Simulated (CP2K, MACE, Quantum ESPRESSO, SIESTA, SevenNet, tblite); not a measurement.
# Binding in WS2 on Ag(111) (57 atoms), from plane waves to learned potentials

How much energy holds the two parts of WS2 on Ag(111) (57 atoms) together at one geometry, and how far do cheaper bases, tight binding and learned potentials lie from plane waves?

The results are calculated values.

## (1) The structure

The cell holds 57 atoms (36 Ag, 7 W and 14 S), with edges of 8.41, 8.41 and 28.28 Å. Recipe: 1 layer(s) of WS2 at its own lattice constant on a slab of Ag(111) strained in the plane by up to 4.4 % to a common cell of 61 Å^2; gaps of 2.95 Å as starting values, 15 Å of vacuum, lowest layers held; not relaxed, displaced by a Gaussian of 0.01 Å. Lattice constants are starting values near those of PBE. Regions: Ag(111), 36 atoms; WS2, 21 atoms.

## (2) The reference input

Quantum ESPRESSO 7.5: Kohn-Sham DFT, PBE+D3(BJ), SSSP efficiency 1.3.0 pseudopotentials, plane waves. Its input, pw.in, for the unchanged cell:

```
&control
  calculation = 'scf'
  pseudo_dir = './pseudo'
  outdir = './tmp'
  disk_io = 'none'
  tprnfor = .true.
/
&system
  ibrav = 0
  nat = 57
  ntyp = 3
  ecutwfc = 55
  ecutrho = 440
  nosym = .true.
  occupations = 'smearing'
  smearing = 'fd'
  degauss = 0.003675
  vdw_corr = 'dft-d3'
  dftd3_version = 4
  dftd3_threebody = .false.
/
&electrons
  conv_thr = 2.9e-07
  electron_maxstep = 100
  mixing_beta = 0.2
  mixing_mode = 'local-TF'
  diagonalization = 'david'
/
ATOMIC_SPECIES
Ag 107.868 Ag.upf
W 183.840 W.upf
S 32.060 S.upf
CELL_PARAMETERS angstrom
8.41349 -0.00000 0.00000
-4.20674 7.28630 0.00000
0.00000 0.00000 28.27801
ATOMIC_POSITIONS crystal
Ag 0.44596 0.22138 0.26504
Ag 0.66599 0.00119 0.34914
Ag 0.55711 0.11007 0.43480
Ag 0.44515 0.22423 0.51869
[... 51 atom lines left out ...]
S 0.80999 0.04897 0.73485
S 0.81083 0.04502 0.62351
K_POINTS gamma
```

```console
$ OMP_NUM_THREADS=1 mpirun -np 4 pw.x -in pw.in > output.txt
```

Run time: 12 min. Hardware: 4 MPI ranks of Arm Neoverse V2, shared host; peak memory 7.1 GiB.

It converged with an r.m.s. force component of 0.17 eV/Å.

## (3) The levels

Every level solves the same cells as single points, and levels with atom-centred bases add cells with ghost atoms. CPU time is summed over a level's finished runs, on a host shared with the other runs, so it is rough; the force column is the median over cells of the r.m.s. difference of force components from the reference.

| level | basis or training data | k-points | runs finished | CPU time | peak memory (GiB) | force difference (meV/Å) |
| --- | --- | --- | --- | --- | --- | --- |
| QE, PBE+D3(BJ) | plane waves, SSSP efficiency, 55/440 Ry | Γ | 3 of 3 | 85 min | 7.1 | reference |
| CP2K double zeta, PBE+D3(BJ) | DZVP-UZH, GTH-PBE potentials, 600 Ry | Γ | 5 of 5 | - | - | 15 |
| CP2K double zeta, PBE+D4 | DZVP-UZH, GTH-PBE potentials, 600 Ry | Γ | 5 of 5 | - | - | 18 |
| QE, PBE | plane waves, SSSP efficiency, 55/440 Ry | Γ | 3 of 3 | 85 min | 7.1 | 53 |
| tblite GFN1-xTB | tight binding with its own dispersion term | Γ | 3 of 3 | - | - | 282 |
| MACE MP-0b3 medium | trained on PBE(+U) plane-wave data | - | 3 of 3 | - | - | 193 |
| SevenNet l3i5 | trained on PBE(+U) plane-wave data | - | 3 of 3 | - | - | 155 |

The reference's own r.m.s. force component runs from 132 to 211 meV/Å over these cells.

## (4) Interaction energy

Whole cell less its two parts, each frozen at its place in the whole and solved in the same cell at the same level, so that each level's energy zero cancels. The face is 61.30 Å²; the nearest atoms of the two parts stand 3.00 Å apart. Counterpoise: each part solved again with the other's basis functions left in place, without its atoms.

```csv
level,interaction (eV),per area (meV/Å²),with counterpoise (meV/Å²),pairwise dispersion term (meV/Å²),the rest (meV/Å²),"net force on the upper part, outwards (eV/Å)"
"QE, PBE+D3(BJ)",-3.747,-61.1,-,-51.5,-9.7,-2.32
"CP2K double zeta, PBE+D3(BJ)",-3.833,-62.5,-60.3,-51.0,-11.5,-2.30
"CP2K double zeta, PBE+D4",-3.385,-55.2,-53.0,-43.7,-11.5,-2.18
"QE, PBE",-0.592,-9.7,-,-,-,-0.58
tblite GFN1-xTB,-5.842,-95.3,-,-,-,-3.01
MACE MP-0b3 medium,1.674,27.3,-,-,-,1.57
SevenNet l3i5,-0.335,-5.5,-,-,-,0.95
```

The rest is the uncorrected interaction less the dispersion term. Worked for the reference: -160525.8181 eV for the whole, less -140750.5491 and -19771.5216 eV for the parts, leaves -3.7474 eV; over 61.30 Å² that is -61.1 meV/Å², or -0.98 J/m².

## (5) Outcome

With plane waves (PBE+D3(BJ)) the parts bind by 61.1 meV/Å² at this geometry: the dispersion term gives -51.5 and the rest -9.7 meV/Å². The reference's net force on the upper part is 2.3 eV/Å towards the lower one, so its minimum lies at another spacing. CP2K double zeta, PBE+D3(BJ) gives -62.5 meV/Å²; counterpoise takes 2.2 off the binding and leaves -60.3, closer to the reference, which lies between the two.

CP2K double zeta, PBE+D3(BJ) shares the reference's dispersion term within 1 meV/Å², so agreement with it tests only the rest. The net force on the upper part has the other sign in MACE MP-0b3 medium and SevenNet l3i5. QE, PBE gives -9.7 meV/Å², which is the reference less its dispersion term, as it must be. Other functionals: CP2K double zeta, PBE+D4 -55.2 (-53.0 with counterpoise) meV/Å², to be set against -62.5 (-60.3 with counterpoise) for PBE+D3(BJ) in the same program and basis. The learned potentials give 27.3 (MACE MP-0b3 medium) and -5.5 (SevenNet l3i5) meV/Å². They carry no dispersion term, so the fair yardstick is the reference without it, -9.7 meV/Å². MACE MP-0b3 medium lies over 10 meV/Å² from it. tblite GFN1-xTB gives -95.3 meV/Å², 1.6 times the reference.

**Limits.** The parts are frozen, so their deformation isn't counted. Without counterpoise, atom-centred bases tend to overbind, since each part borrows the other's functions; counterpoise can overcorrect a small basis. The parts also feel their periodic images across the vacuum, and no dipole correction is made. No level relaxed the geometry, so these aren't equilibrium binding energies. The reference samples only Γ, in a cell whose shortest periodic width is 7 Å. Spin–orbit coupling is left out, which matters for the levels of the heavy elements. The reference isn't exact: its cutoffs and mesh weren't converged further here. The learned potentials mimic data converged in k, so the sampling error of the reference's coarse mesh counts against them here, while programs on the same mesh share it. CP2K warns in some runs that its smearing reaches the highest orbitals computed, so too few empty orbitals were added. The reference has no spin polarisation, so local moments can't form. Where levels are smeared, the DFT runs use Fermi–Dirac occupations at 580 K (0.05 eV), and energies are free energies.

[Logs are printed without paths, hosts, clocks, repeated set-up lines and the standing remarks that a program may print on its own settings, such as how far it seeks lower states.]

[Hosts, paths, dates, database ids (printed as entryN), source tags and the programs' standing remarks are cut or masked in the printed files.]
